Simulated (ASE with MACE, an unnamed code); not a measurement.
# Hydroxylated alpha-Al2O3(0001) and trimethylaluminium: energies of the steps

Which steps of the reaction of trimethylaluminium with hydroxylated alpha-Al2O3(0001) release energy, and how far does that hang on the level of theory?

Calculated with the unnamed code: Kohn-Sham DFT, PBE+D3(BJ), PAW (set soft_2), plane waves; cutoff 420 eV, fermi-dirac smearing of 0.025 eV (for the slabs). Every cell is relaxed with this functional, then solved at fixed geometry with r2SCAN+D4, PBE+D3(BJ) on a denser mesh, PBE, RPBE+D3(BJ) and HSE06+D3(BJ). Cutoffs: 420 eV for PBE+D3(BJ), PBE, RPBE+D3(BJ) and HSE06+D3(BJ); 500 eV for r2SCAN+D4.

**The cells**

The cell holds 76 atoms: 16 Al, 36 O and 24 H. Its edges and angles: a = 9.580 Å, b = 9.580 Å, c = 22.300 Å, α = 90.0°, β = 90.0°, γ = 120.0°. It derives from Al2O3 (hydroxylated alpha-Al2O3(0001)). The starting structure: Corundum (0001), 2 x 2 cells, three layers of O, the outer two all OH (lattice constants typed as starting values near PBE's), about 15 Å of vacuum, lower atoms held. Vacuum lies along c. 32 atoms are held.

- Trimethylaluminium on hydroxylated alpha-Al2O3(0001): one whole molecule of trimethylaluminium lowered over an O-H group, eased by MACE.
- Trimethylaluminium after losing CH4 on hydroxylated alpha-Al2O3(0001): the H of one O-H group replaced by the Al fragment of trimethylaluminium less one ligand, eased by MACE.
- Trimethylaluminium fragment with one ligand changed to OH on hydroxylated alpha-Al2O3(0001): the bound fragment with one more ligand replaced by OH, eased by MACE.

Molecules sit alone in boxes of 12 to 16 Å, at Γ at every level, with a smearing of 0.01 eV.

The input of the single point on the relaxed bare surface:

```yaml
crystal:
  lattice:
    - [9.58, 0.0, 0.0]
    - [-4.79, 8.29652, 0.0]
    - [0.0, 0.0, 22.3]
  atoms:
    - { symbol: Al, position: [0.00466, 0.99967, 0.14506] }
    - { symbol: Al, position: [0.34142, 0.17341, 0.22808] }
    - { symbol: Al, position: [0.17243, 0.33447, 0.1296] }
    - { symbol: Al, position: [0.17153, 0.3337, 0.24452] }
    [... 70 atom lines left out ...]
    - { symbol: H, position: [0.75832, 0.74072, 0.31756] }
    - { symbol: H, position: [0.75941, 0.51138, 0.31848] }
kpoints:
  mp_grid: { grid: [1, 1, 1] }
hamiltonian:
  xc: pbe
  dispersion: d3bj
scf:
  occupations: { method: fermi_dirac, width: 0.025 }
output:
  forces: true
  populations: true
  dos:
    method: { smearing: { sigma: 0.08 } }
    de: 0.1
    projected:
      site_lists:
        Al: [Al]
        H: [H]
        O: [O]
        slab: [... 76 sites ...]
  eigenvalues: true
  write_density: true
  write_potential: true
  volumetric_format: npy
```

| cell | formula | k-mesh | relaxation steps | gain on relaxing (eV) | free energy, PBE+D3(BJ) (eV) | Kohn-Sham gap (eV) | time of its runs on this page |
| --- | --- | --- | --- | --- | --- | --- | --- |
| hydroxylated alpha-Al2O3(0001) | Al16H24O36 | 1×1×1 | 3 | 0.02 | -29478.692 | 4.34 | 7.4 min |
| trimethylaluminium on hydroxylated alpha-Al2O3(0001) | Al17H33C3O36 | 1×1×1 | 24 | 0.92 | -30914.901 | 3.78 | 13 min |
| trimethylaluminium after losing CH4 on hydroxylated alpha-Al2O3(0001) | Al17H29C2O36 | 1×1×1 | 38 | 0.85 | -30600.392 | 4.03 | 15 min |
| trimethylaluminium fragment with one ligand changed to OH on hydroxylated alpha-Al2O3(0001) | Al17H27CO37 | 1×1×1 | 11 | 0.23 | -30885.457 | 4.27 | 9.7 min |
| CH4 | H4C | 1×1×1 | 4 | 0.10 | -315.741 | 8.89 | 54 s |
| H2O | H2O | 1×1×1 | 4 | 0.15 | -599.231 | 6.23 | 52 s |
| trimethylaluminium | AlH9C3 | 1×1×1 | 5 | 0.04 | -1435.052 | 5.10 | 2.5 min |

The gap is that between the highest filled and lowest empty Kohn-Sham level; a dash marks none computed or no clear gap. Times come from shared hosts and are rough.

**Reaction energies**

Products less reactants, from the free energies above and their like at the other levels, in eV; negative values release energy:

```
                                                              change  PBE+D3(BJ)  r2SCAN+D4  PBE+D3(BJ), denser mesh    PBE  RPBE+D3(BJ)  HSE06+D3(BJ)
                                    adsorption of trimethylaluminium       -1.16          -                    -1.17  -0.47        -1.36         -1.26
ligand exchange: surface + trimethylaluminium → bound fragment + CH4       -2.39          -                    -2.40  -1.90        -2.82         -2.54
                   co-reactant step: bound fragment + H2O → OH + CH4       -1.57      -1.76                    -1.57  -1.64        -1.45         -1.63
```

Worked for the first row at PBE+D3(BJ): (-30914.901) − (-29478.692) − (-1435.052) = -1.157 eV (from unrounded energies).

**What the relaxations did**

Bonds are pairs closer than 1.18 times the sum of covalent radii, pairs of two metal atoms left out; a bond counts as made or broken only if it crosses from under that bound to over 1.3 times, or back. All concern the added atoms.

| cell | bonds to the surface at the end | nearest contact (Å) | made in DFT | broken in DFT | largest move (Å) |
| --- | --- | --- | --- | --- | --- |
| trimethylaluminium on hydroxylated alpha-Al2O3(0001) | 1 Al–O | H–H 1.76 | 1 Al–O | none | 2.17 |
| trimethylaluminium after losing CH4 on hydroxylated alpha-Al2O3(0001) | 2 Al–O | Al–O 1.80 | 1 Al–O | none | 3.93 |
| trimethylaluminium fragment with one ligand changed to OH on hydroxylated alpha-Al2O3(0001) | 2 Al–O | Al–O 1.74 | none | none | 0.91 |

**Findings**

Row 1 releases 1.16 eV at PBE+D3(BJ). The molecule stays whole and bonds to the surface (its most stretched bond, Al–C, goes from 1.97 Å in the gas to 2.03 Å). A surface atom stands 0.6 Å from its place in the starting slab, so the energy holds a rearrangement of the surface too. At the same geometries the levels give -1.36 (RPBE+D3(BJ)) to -0.47 eV (PBE), the denser mesh moves it by -0.01 eV and the D3 term supplies -0.69 eV of it. Row 2 releases 2.39 eV at PBE+D3(BJ). At the same geometries the levels give -2.82 (RPBE+D3(BJ)) to -1.90 eV (PBE), the denser mesh leaves it within 0.01 eV and the D3 term supplies -0.48 eV of it. Row 3 releases 1.57 eV at PBE+D3(BJ). At the same geometries the levels give -1.76 (r2SCAN+D4) to -1.45 eV (RPBE+D3(BJ)), the denser mesh leaves it within 0.01 eV and the D3 term supplies +0.07 eV of it. Counted from the adsorbed state, the exchange releases 1.23 eV, with the by-product taken away as gas.

Limits: These are static energies with no barriers, zero-point energy or heat. Where a gas molecule is taken up, its entropy is lost, which at room temperature and above is worth several tenths of an eV to over 1 eV a molecule and isn't counted. All slabs, the starting one too, were first eased by a machine-learned potential, and one starting arrangement a cell was relaxed; others may lie lower. Only one face is changed, and the cells carry no dipole correction. Levels with D3 or D4 differ in the size of their dispersion terms as well as in the functional. The reference for trimethylaluminium is the monomer, though the vapour holds dimers; counting from a dimer would weaken the binding by some tenths of an eV. In some runs the program notes that the exchange-correlation potential is rough where the density is thin.

Runs without a result, left out: r2SCAN+D4, timeout.

Measured cost of this study's runs, whether or not they are used above, on shared hosts:

| program | run | level | formula | atoms | k-mesh | cutoff | hardware | runs | wall time |
| --- | --- | --- | --- | --- | --- | --- | --- | --- | --- |
| unnamed code | SCF | PBE+D3(BJ) | various | 3 to 89 | 1×1×1 to 2×2×1 | 420 eV | 4 threads of Arm Neoverse N1 | 8 | 2.3 to 60 s each |
| unnamed code | relaxation of atoms | PBE+D3(BJ) | various | 3 to 89 | 1×1×1 | 420 eV | 4 threads of Arm Neoverse N1 | 7 | 8.4 s to 7.8 min each |
| unnamed code | SCF and DOS | PBE+D3(BJ) | various | 3 to 89 | 1×1×1 | 420 eV | 4 threads of Arm Neoverse N1 | 7 | 2.7 to 29 s each |
| unnamed code | SCF | r2SCAN+D4 | various | 3 to 89 | 1×1×1 | 500 eV | 4 threads of Arm Neoverse N1 | 6 | 25 to 74 s each |
| unnamed code | SCF (stopped at its time limit) | r2SCAN+D4 | AlH9C3 | 13 | 1×1×1 | 500 eV | 4 threads of Arm Neoverse N1 | 1 | 67 s |
| unnamed code | SCF | PBE | various | 3 to 89 | 1×1×1 | 420 eV | 4 threads of Arm Neoverse N1 | 7 | 2.3 to 16 s each |
| unnamed code | SCF | RPBE+D3(BJ) | various | 3 to 89 | 1×1×1 | 420 eV | 4 threads of Arm Neoverse N1 | 7 | 2.5 to 17 s each |
| unnamed code | SCF | HSE06+D3(BJ) | various | 3 to 89 | 1×1×1 | 420 eV | 4 threads of Arm Neoverse N1 | 7 | 8.3 s to 4.8 min each |

[Logs are printed without paths, hosts, clocks, repeated set-up lines and the standing remarks that a program may print on its own settings, such as how far it seeks lower states.]

[Hosts, paths, dates, database ids (printed as entryN), source tags and the programs' standing remarks are cut or masked in the printed files.]
